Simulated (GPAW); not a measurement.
Records of electronic-structure calculations.

black phosphorene monolayer: simulated STM images. The cell holds 4 atoms: 4 P. Its edges and angles: a = 4.623 Å, b = 3.306 Å, c = 18.111 Å, α = 90.0°, β = 90.0°, γ = 90.0°. Vacuum lies along c. The calculation used GPAW, PAW setups; slab in vacuum (and 1 further level or step) in GPAW 26.7.0, with mode pw, cutoff 400 eV, PBE, k mesh (6, 8), fermi-dirac smearing, smearing width 0.05 eV, nbands 160, dipole on, probe 5.8 Å, height 3.5 Å, vac 8 Å, STM (-1, 1) V in one of its runs. The work function, both faces (Fermi level placed in the gap by the smearing) is 4.58 eV, the ionisation energy from the upper face (highest filled level on the mesh) is 5.05 eV and the electron affinity from the upper face (lowest empty Kohn-Sham level on the mesh) is 4.14 eV. The dipole along the normal is 3.5e-4 e Å. The corrugation at -1 V is 0.918 Å and the corrugation at 1 V is 0.322 Å. It took 3 runs, 4.8 min in all on 1 thread of Arm Neoverse V2, shared host (the runs of this entry). The corrugation at constant current is largest at -1 V, where the tip height varies by 0.92 Å over the cell. Negative sample bias images filled states, positive bias empty ones. The levels nearest the Fermi level on the mesh lie 0.902 eV apart, so the slab is gapped there: the smearing puts the Fermi level inside the gap, and from either face the ionisation energy is the work function plus 0.46 eV. Both are Kohn-Sham levels on the mesh, and semilocal gaps are too small, so the affinity tends to come out too large and the ionisation energy too small. The images are of Tersoff-Hamann type: an s-wave tip, no tip-sample forces, heights closer than in a microscope. The layer's cell and atoms come from the relaxation; spin-orbit coupling and temperature are left out.

[Hosts, paths, dates, database ids (printed as entryN), source tags and the programs' standing remarks are cut or masked in the printed files.]
